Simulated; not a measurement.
Entries from a set of simulations; values are calculated unless marked as measured.

```cif
data_ccl
_symmetry_space_group_name_H-M 'P 1'
_symmetry_Int_Tables_number 1
_cell_length_a 2.8489
_cell_length_b 2.8489
_cell_length_c 28.6898
_cell_angle_alpha 90.000
_cell_angle_beta 90.000
_cell_angle_gamma 120.000
_cell_volume 201.66
loop_
_atom_site_label
_atom_site_type_symbol
_atom_site_fract_x
_atom_site_fract_y
_atom_site_fract_z
_atom_site_occupancy
Cl1 Cl 0.66667 0.33333 0.31370 1
C2 C 0.66667 0.33333 0.37458 1
C3 C 0.33333 0.66667 0.39177 1
Cl4 Cl 0.33333 0.66667 0.45268 1
Cl5 Cl 0.66667 0.33333 0.54732 1
C6 C 0.66667 0.33333 0.60823 1
C7 C 0.33333 0.66667 0.62542 1
Cl8 Cl 0.33333 0.66667 0.68630 1
_calc_subject 'Cl-CC-Cl chair bilayer (AA) in a perpendicular field'
_calc_method 'plane-wave DFT, RPBE-D3(BJ), built-in PAW (set soft_1); PAW set soft_1 (and 3 further levels or steps)'
_calc_program 'unnamed code'
_calc_settings_of_one_run 'cutoff 420 eV, 24×24×1 k-mesh, smearing width 0.02585 eV, 2 layers, stack Cl-CC-Cl chair bilayer (AA), PAW set soft 1'
_calc_cost '10 runs, 5.9 min in all on 4 threads of Arm Neoverse V2, shared host (the runs of this entry)'
_calc_notes 'The program’s warnings: xc potential rough in thin density. Semilocal functionals give gaps that are too small, and excitons are not included. RPBE with D3(BJ) overbinds, and the relaxed cell is some per cent too small.'
_calc_gap_without_field '1.17 eV'
_calc_ionisation_energy_upper_face '3.50 eV'
_calc_electron_affinity_upper_face '2.33 eV'
_calc_equivalent_conductor_thickness_atoms_held '10.9 Å'
_calc_equivalent_conductor_thickness_atoms_relaxed '11.0 Å'
```

[Logs are printed without paths, hosts, clocks, repeated set-up lines and the standing remarks that a program may print on its own settings, such as how far it seeks lower states.]

[Hosts, paths, dates, database ids (printed as entryN), source tags and the programs' standing remarks are cut or masked in the printed files.]

[Maps of the electrostatic potential energy from the program leave out the sawtooth potential of an applied field or a dipole correction, so their vacuum need not be flat; planar profiles and work functions include it.]
